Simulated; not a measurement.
# Random alloy of the zinc-blende GaP-GaAs line, x = 0.5 (64 atoms): relaxation and levels of theory

Which bonds does the relaxation leave, and how do the Kohn-Sham gap, forces and pressure change with k-mesh and functional?

Calculated with an electronic-structure code: Kohn-Sham DFT, PBE, PAW (set soft_2), plane waves; cutoff 420 eV, Γ point, fermi-dirac smearing of 0.025 eV.

**The cell**

The cell holds 64 atoms: 32 Ga, 16 As and 16 P. Its edges and angles: a = 11.260 Å, b = 11.260 Å, c = 11.260 Å, α = 90.0°, β = 90.0°, γ = 90.0°. It derives from GaP (zinc-blende GaP-GaAs) and GaAs, repeated 2×2×2. Zinc-blende GaP-GaAs: 64 atoms, 16 of 32 P sites given to As at random, cell and internal coordinates interpolated linearly between the end members (Vegard's rule); not relaxed, displaced by a Gaussian of 0.02 Å. Lattice constants are starting values near those of PBE.

Cell and atoms were relaxed with PBE. The walk converged after 4 steps by the program's count, with a largest force component of 0.00388 eV/Å; it began at an r.m.s. force component of 0.34 eV/Å. The edges went from 11.260, 11.260, 11.260 to 11.259, 11.259, 11.256 Å, and the volume from 22.307 to 22.294 Å³ an atom (-0.1 %).

The input of the reference single point:

```yaml
crystal:
  lattice:
    - [11.25897, -0.0001, -2.0e-05]
    - [-0.0001, 11.25894, 2.0e-05]
    - [-2.0e-05, 2.0e-05, 11.25593]
  atoms:
    - { symbol: Ga, position: [0.00149, 0.00012, 0.99977] }
    - { symbol: As, position: [0.12835, 0.12727, 0.12602] }
    - { symbol: Ga, position: [0.0043, 0.25462, 0.25405] }
    - { symbol: P, position: [0.12663, 0.37734, 0.37623] }
    [... 58 atom lines left out ...]
    - { symbol: Ga, position: [0.75343, 0.74675, 0.49643] }
    - { symbol: As, position: [0.87626, 0.87328, 0.62447] }
kpoints:
  mp_grid: { grid: [1, 1, 1] }
hamiltonian:
  xc: pbe
scf:
  occupations: { method: fermi_dirac, width: 0.025 }
output:
  forces: true
  stress: true
  populations: true
  dos:
    method: { smearing: { sigma: 0.08 } }
    de: 0.05
    projected: { site_lists: { As: [As], Ga: [Ga], P: [P] } }
  eigenvalues: true
  write_density: true
  write_potential: true
  volumetric_format: npy
```

**Bonds after relaxation**

Bonds by pair of elements; cutoffs follow the first minimum of g(r), held within bounds set by covalent radii, and pairs that aren't listed don't count as bonded:

| pair A-B | cutoff (Å) | bonds | mean length (Å) | spread (Å) | shortest (Å) | B about A | A about B |
| --- | --- | --- | --- | --- | --- | --- | --- |
| Ga-As | 2.88 | 64 | 2.47 | 0.008 | 2.45 | 2 | 4 |
| Ga-P | 2.83 | 64 | 2.40 | 0.009 | 2.39 | 2 | 4 |

How many atoms have how many bonded neighbours:

| element | mean | 4 |
| --- | --- | --- |
| As | 4 | 16 |
| Ga | 4 | 32 |
| P | 4 | 16 |

**Levels of theory**

Single points at the relaxed geometry:

| functional | k-mesh | Kohn-Sham gap (eV) | pressure (GPa) | r.m.s. force component (eV/Å) | SCF cycles | time |
| --- | --- | --- | --- | --- | --- | --- |
| PBE | 1×1×1 | 0.784 | 0.00 | 0.002 | 9 | 28 s |
| PBE | 2×2×2 | 0.799 | -0.23 | 0.012 | 8 | 3.4 min |
| HSE06 | 1×1×1 | 1.737 | -2.00 | 0.016 | 24 | 5.2 min |
| r2SCAN | 1×1×1 | 1.280 | -2.57 | 0.017 | 9 | 49 s |
| PBEsol | 1×1×1 | 0.709 | -2.86 | 0.009 | 8 | 17 s |

The gap is that between the highest filled and lowest empty Kohn-Sham level on the run's k-points. Cutoffs: 420 eV for PBE, HSE06 and PBEsol; 500 eV for r2SCAN. Times come from shared hosts and are rough.

**Findings**

The Kohn-Sham gap is 0.78 eV with PBE on the 1×1×1 mesh and 0.80 eV on 2×2×2. On the 1×1×1 mesh HSE06 changes the gap by +0.95 eV against PBE. Carrying that shift over to the 2×2×2 mesh gives 0.80 + 0.95 = 1.75 eV, an estimate that takes the shift to be alike at all k-points. On the reference's mesh the gap changes with r2SCAN by +0.50 eV and PBEsol by -0.08 eV. Against the reference the pressure changes with HSE06 by -2.0 GPa, r2SCAN by -2.6 GPa and PBEsol by -2.9 GPa; a negative change means a smaller volume than PBE would take. The denser mesh moves the energy by -84.3 meV/atom and the pressure by -0.23 GPa, so the reference mesh, on which the relaxation ran, isn't converged.

Limits: All single points share the geometry relaxed with PBE. One random arrangement of the atoms on their sites. In some runs the program notes that it cut back its work space to fit the memory limit, the exchange threshold is loose for the stress and the SCF threshold is loose for the stress. Spin–orbit coupling is left out; it splits the top valence bands of compounds with Ge, As, Se, Sb or Te and narrows their gaps.

Measured cost of this study's runs, whether or not they are used above (Ga2AsP, 64 atoms), all on 4 threads of Intel Xeon Platinum 8488C (Sapphire Rapids), shared host:

| run | level | k-mesh | cutoff | wall time |
| --- | --- | --- | --- | --- |
| SCF | PBE | 1×1×1 | 420 eV | 15 s |
| cell relaxation | PBE | 1×1×1 | 420 eV | 77 s |
| SCF and DOS | PBE | 1×1×1 | 420 eV | 28 s |
| SCF and DOS | PBE | 2×2×2 | 420 eV | 3.4 min |
| SCF and DOS | HSE06 | 1×1×1 | 420 eV | 5.2 min |
| SCF and DOS | r2SCAN | 1×1×1 | 500 eV | 49 s |
| SCF and DOS | PBEsol | 1×1×1 | 420 eV | 17 s |

[Logs are printed without paths, hosts, clocks, repeated set-up lines and the standing remarks that a program may print on its own settings, such as how far it seeks lower states.]

[Hosts, paths, dates, database ids (printed as entryN), source tags and the programs' standing remarks are cut or masked in the printed files.]
